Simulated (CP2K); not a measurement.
Consider thieno[3,2-b]thiophene at its PBE geometry (Å).

```xyz
12

C     1.5949   -0.1410    0.8726
C     2.2679    0.0218   -0.3160
S     1.2141    0.2274   -1.6772
C    -0.1871    0.0975   -0.6699
C    -1.5949    0.1410   -0.8726
C    -2.2679   -0.0218    0.3160
S    -1.2141   -0.2274    1.6772
C     0.1871   -0.0975    0.6699
H     2.0906   -0.2821    1.8299
H     3.3428    0.0346   -0.4720
H    -2.0906    0.2821   -1.8299
H    -3.3428   -0.0346    0.4720
```

Method: CP2K XAS_TDP, all-electron GAPW, PBEh(45%), aug-cc-pVDZ, TDA, ZORA, spin–orbit coupling.

Question: Where do the S L₂,₃-edge lines lie, and how strong are they?

Leading lines: S3 165.90 eV. The leading line of an atom is its first one with 35 % of the strongest within 2.5 eV of its lowest line over the strength cut. 

The first six lines of each atom computed with a strength over 0.0003:

```csv
atom,energy (eV),states,"strength, one atom"
"S3 (bonded to 2 C), 2 alike",164.35,2,0.0018
,164.48,1,0.0005
,164.61,2,0.0003
,164.82,1,0.0015
,165.45,1,0.0016
,165.62,1,0.0010
```

Lines are vertical, at one geometry, with no vibrational structure. Without a correction of the core level, line positions, and the gaps between valence and Rydberg lines, follow the share of exact exchange. Rydberg lines, and the discretised continuum above threshold, depend on the basis and the box.

The run (CP2K, core-level spectrum, PBEh(45%), all-electron, C6H4S2, 12 atoms, basis aug-cc-pVDZ) took 1.8 min on 2 threads of Arm Neoverse V2, shared host.

[Banner, clock and machine lines of the logs are left out without a mark of their own.]

[Logs are printed without paths, hosts, clocks, repeated set-up lines and the standing remarks that a program may print on its own settings, such as how far it seeks lower states.]

[Hosts, paths, dates, database ids (printed as entryN), source tags and the programs' standing remarks are cut or masked in the printed files.]
